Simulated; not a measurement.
# Simulated STM of Ni(111)-(√3×√3)R30°-Sn surface alloy, part 3 of 3

What would an STM show on Ni(111)-(√3×√3)R30°-Sn surface alloy at several biases?

Plane-wave DFT, LDA, built-in PAW (the session's first sound run).

So far, work function, upper face (eV): step 2 (relaxing the slab) 4.74; step 3 (images and spectra) 4.74.

### Step 4. The same run with other settings

Level of this step: plane-wave DFT, LDA, built-in PAW; Tersoff-Hamann images.

A run with a changed input: it repeats the earlier run that gave the images with kpoints.mp_grid.grid from [18, 18, 1] to [4, 4, 1]; its output block differs too.

Input file input.yaml:

```yaml
crystal:
  lattice:
    - [4.3111019473, 0.0, 0.0]
    - [2.1555509736, 3.7335238047, 0.0]
    - [0.0, 0.0, 23.6368188426]
  atoms:
    - { symbol: Ni, position: [0.0, 0.0, 0.359608459], spin: 0.7 }
    - { symbol: Ni, position: [0.3333333333, 0.3333333333, 0.359608459], spin: 0.7 }
    - { symbol: Ni, position: [0.6666666667, 0.6666666667, 0.359608459], spin: 0.7 }
    - { symbol: Ni, position: [1.7e-09, 0.6666666667, 0.4455875817], spin: 0.7 }
    - { symbol: Ni, position: [0.3333333317, 1.7e-09, 0.4455875817], spin: 0.7 }
    - { symbol: Ni, position: [0.6666666667, 0.3333333317, 0.4455875817], spin: 0.7 }
    - { symbol: Ni, position: [-0.0006517505, 0.3339850838, 0.5273201261], spin: 0.7 }
    - { symbol: Ni, position: [0.3339850838, 0.6666666667, 0.5273201261], spin: 0.7 }
    - { symbol: Ni, position: [0.6666666667, -0.0006517505, 0.5273201261], spin: 0.7 }
    - { symbol: Ni, position: [0.0, 0.0, 0.6091304965], spin: 0.7 }
    - { symbol: Ni, position: [0.3333333333, 0.3333333333, 0.6091304965], spin: 0.7 }
    - { symbol: Sn, position: [0.6666666667, 0.6666666667, 0.6276089974] }
magnetization:
  spin_polarized: true
kpoints:
  mp_grid: { grid: [4, 4, 1] }
hamiltonian:
  xc: lda
scf:
  occupations: { method: fermi_dirac, width: 0.05 }
  convergence: { dr2_threshold: 1.0e-09 }
  n_extra_bands: 25
efield:
  axis: 3
  dipole_correction: true
  ramp_position: 0.97
  ramp_width: 0.06
output:
  band_densities: [{ e_range: [-1.0, 0] }, { e_range: [0, 1.0] }]
  write_potential: true
  write_density: true
  volumetric_format: npy
```

Run with:

```bash
$ dft run input.yaml --threads 4 --pin off --max-ram 12288MiB --backend cpu --events-out ev --progress --plain --runs-dir out
```

Numbers of over 12 decimals in the logs are rounded to 6 here.

Output:

```text
[...]
Crystal: 12 atoms, lattice volume = 380.449 Å³
Basis set: ecut = 420 eV, 7345 PW (Γ)
Bands: 131, of which v1, the nominal top of the filled ones, is band 106 counted from 1 (105 counted from 0)
Symmetry: 6 space group operations
k-points: 4 of 16 (time reversal used)
[...]
Starting moments: Σ|m| = 7.7 μB on 11 of 12 sites
[...]
SCF iter   1: F=—  HF=-69372.053154 eV  |F-HF|=—  |Δ(HF+E_count)|=         —  Δρ=3.77e-2 (↑2.11e-2 ↓3.77e-2)  dr2=1.15e1  dr2_m=1.63e0  M=7.657 μB ∫|m|=8.138 μB  β_m=1.00  ethr=3.10e-3  p=-0.000 e·Å  D=-2.46e-6 V/Å  ΔV_dip=0.00 eV  dr2_dipole=2.22e-1  V_vac-E_F(+/−)=7.42/7.42 eV  ⟨swp⟩=10.2  Hψ=5638  notcnv=0  defer=47
[...]
SCF iter  21: F=-69383.386711 eV  HF=-69383.386711 eV  |F-HF|=1.16e-10  |Δ(HF+E_count)|=  3.06e-10  Δρ=9.23e-8 (↑2.74e-8 ↓9.23e-8)  dr2=4.38e-11  dr2_m=4.23e-12  M=6.016 μB ∫|m|=6.519 μB  ethr=1.00e-12  p=0.066 e·Å  D=3.12e-2 V/Å  ΔV_dip=-0.74 eV  dr2_dipole=7.84e-13  V_vac-E_F(+/−)=4.73/5.46 eV  ⟨swp⟩=1.1  Hψ=2170  notcnv=0
SCF 1 converged in 21 iterations: F = -69383.386711 eV  dr2 = 4.38e-11
[...]
SCF converged after 21 iterations
Magnetization: 6.0163 μB (109.0082 up, 102.9918 down)
Absolute magnetization: 6.5238 μB (∫|ρ↑−ρ↓|, with the PAW one-centre terms)
[...]
Per-site moments (μB) at R_I (Å): [(0.739280, 1.026719), (0.739280, 1.026719), (0.779049, 1.026719), (0.726296, 0.992855), (0.726296, 0.992855), (0.726296, 0.992855), (0.537278, 0.992855), (0.537278, 0.992855), (0.537278, 0.992855), (0.088686, 0.994155), (0.088686, 0.994155), (-0.00302622, 1.042407)]
Free energy (F): -69383.386711 eV
[...]
Internal energy: -69383.200730 eV  (E = F + TS)
E sigma→0 (E₀):  -69383.293720 eV
Entropy (-TS):   -0.185981 eV (-15.498 meV/atom)
Fermi energy:    3.160343 eV
Dipole field:    D = 0.031183 V/Å  (p = 0.065561 e·Å, saw-weighted, corrected)
Work function:   Φ+ = 4.7259 eV   Φ− = 5.4630 eV
[...]
--- Band table (eV; the first three rows and the last of 8) ---
  k-point 0 ↑: bands = [... 102 lower, 2.4703, 2.4888, 2.4888, 2.6619, 2.6619, 2.7010, 3.0819, 6.4526, ... 21 higher]
  k-point 1 ↑: bands = [... 102 lower, 2.5325, 2.5897, 2.6035, 2.6526, 2.7534, 3.2012, 3.5839, 4.3777, ... 21 higher]
  k-point 2 ↑: bands = [... 102 lower, 2.5167, 2.5883, 2.6285, 2.6455, 2.7218, 2.7622, 2.9766, 3.1656, ... 21 higher]
  k-point 3 ↓: bands = [... 102 lower, 3.0871, 3.2196, 3.2680, 3.3051, 3.3301, 3.3598, 3.3969, 3.6879, ... 21 higher]
--- Band densities, each state counted as filled ---
  window                                       electrons  max residual (eV)  cut levels
  e_range: [-1, 0]                 13.687500 + 15.125000             1.4e-6           0
  e_range: [0, 1]                    1.500000 + 7.500000             4.9e-5           0
```

Elapsed: 34 s, on 4 threads of Intel Xeon Platinum 8259CL at 2.50GHz (Skylake/Cascade Lake), shared host; peak memory 1.4 GiB.

```csv
quantity,this run,earlier run,difference
"work function, upper face (eV)",4.726,4.739,-0.013
"work function, lower face (eV)",5.463,5.443,0.021
dipole along the normal (e·Å),0.06556,0.06254,0.0030
total moment (μB),6.016,5.435,0.58
decay constant at -1 V (Å⁻¹),1.278,1.273,0.0043
"corrugation at -1 V, setpoint from 3.5 Å (Å)",0.06165,0.09727,-0.036
"corrugation at -1 V, setpoint from 3.5 Å, polarised tip (Å)",0.06127,0.1109,-0.050
decay constant at +1 V (Å⁻¹),1.196,1.170,0.026
"corrugation at +1 V, setpoint from 3.5 Å (Å)",0.2719,0.2624,0.0095
```

What moves beyond 0.01 in its unit (for the dipole 0.5 % and 5e-5 e·Å, for corrugations under 0.1 Å a tenth of their size): total moment (+0.581 μB), dipole along the normal (+0.00302 e·Å), corrugation at -1 V, setpoint from 3.5 Å, polarised tip (-0.0496 Å), corrugation at -1 V, setpoint from 3.5 Å (-0.0356 Å) and decay constant at +1 V (+0.0259 Å⁻¹), among others.

The change shows in the results, which are not taken further.

### Step 5. A changed input

This step: plane-wave DFT, LDA, built-in PAW; Tersoff-Hamann images, but for the change named below.

An input spoilt on purpose, to show how the run answers: it repeats the earlier run that gave the images with magnetization from spin_polarized: true removed and crystal.atoms[0].spin to 2.0, and scf.max_iter set to 75; its output block differs too.

input.yaml, as its differences from that of step 4:

```diff
@@ -6,3 +6,3 @@
   atoms:
-    - { symbol: Ni, position: [0.0, 0.0, 0.359608459], spin: 0.7 }
+    - { symbol: Ni, position: [0.0, 0.0, 0.359608459], spin: 2.0 }
     - { symbol: Ni, position: [0.3333333333, 0.3333333333, 0.359608459], spin: 0.7 }
@@ -18,6 +18,4 @@
     - { symbol: Sn, position: [0.6666666667, 0.6666666667, 0.6276089974] }
-magnetization:
-  spin_polarized: true
 kpoints:
-  mp_grid: { grid: [4, 4, 1] }
+  mp_grid: { grid: [18, 18, 1] }
 hamiltonian:
@@ -28,2 +26,3 @@
   n_extra_bands: 25
+  max_iter: 75
 efield:
```

Output:

```text
Error: inconsistent input (magnetization.spin_polarized): false but per-atom `spin:`, `per_species`, `initial_magnetization`, `magnetic_field`, or `spin_locking` is set
```

The job ended after 0.03 s (4 threads; peak memory 0.044 GiB).

The input was rejected at the start.

The program's message: “Error: inconsistent input (magnetization.spin_polarized): false but per-atom `spin:`, `per_species`, `initial_magnetization`, `magnetic_field`, or `spin_locking` is set”

The fault put into the input: a moment without spin polarisation.

### Step 6. Outcome

```
work function                                                         : 4.74 eV
filled states, sample bias -0.3 V, setpoint the mean density at 3.5 Å : corrugation 0.17 Å, highest over Sn
filled states, sample bias -1 V, setpoint the mean density at 3.5 Å   : corrugation 0.097 Å, highest over Sn
filled states, sample bias -2 V, setpoint the mean density at 3.5 Å   : corrugation 0.052 Å, highest over Sn
empty states, sample bias +0.3 V, setpoint the mean density at 3.5 Å  : corrugation 0.21 Å, highest over Sn
empty states, sample bias +1 V, setpoint the mean density at 3.5 Å    : corrugation 0.26 Å, highest over Sn
empty states, sample bias +2 V, setpoint the mean density at 3.5 Å    : corrugation 0.42 Å, highest over Sn
```

**Reading.** The bright spots lie over Sn in the filled states and over Sn in the empty states, with corrugations from 0.052 to 0.42 Å. Between 3 and 5 Å the density falls as exp(−2κz) with κ from 1.13 to 1.30 Å⁻¹, so the current drops by a factor of 9.5 to 13 per ångström. A spin-polarised tip changes the corrugation; over all biases run the largest change is from 0.17 to 0.21 Å. The Tersoff-Hamann model takes an s-wave tip and leaves out forces between tip and sample. The in-plane cell was held at the value typed in, not relaxed. The magnetic order is the one reached from the typed start; other orders were not compared. Spin-orbit coupling is left out, which matters for the bands of elements this heavy.

[Logs are printed without paths, hosts, clocks, repeated set-up lines and the standing remarks that a program may print on its own settings, such as how far it seeks lower states.]

[Hosts, paths, dates, database ids (printed as entryN), source tags and the programs' standing remarks are cut or masked in the printed files.]
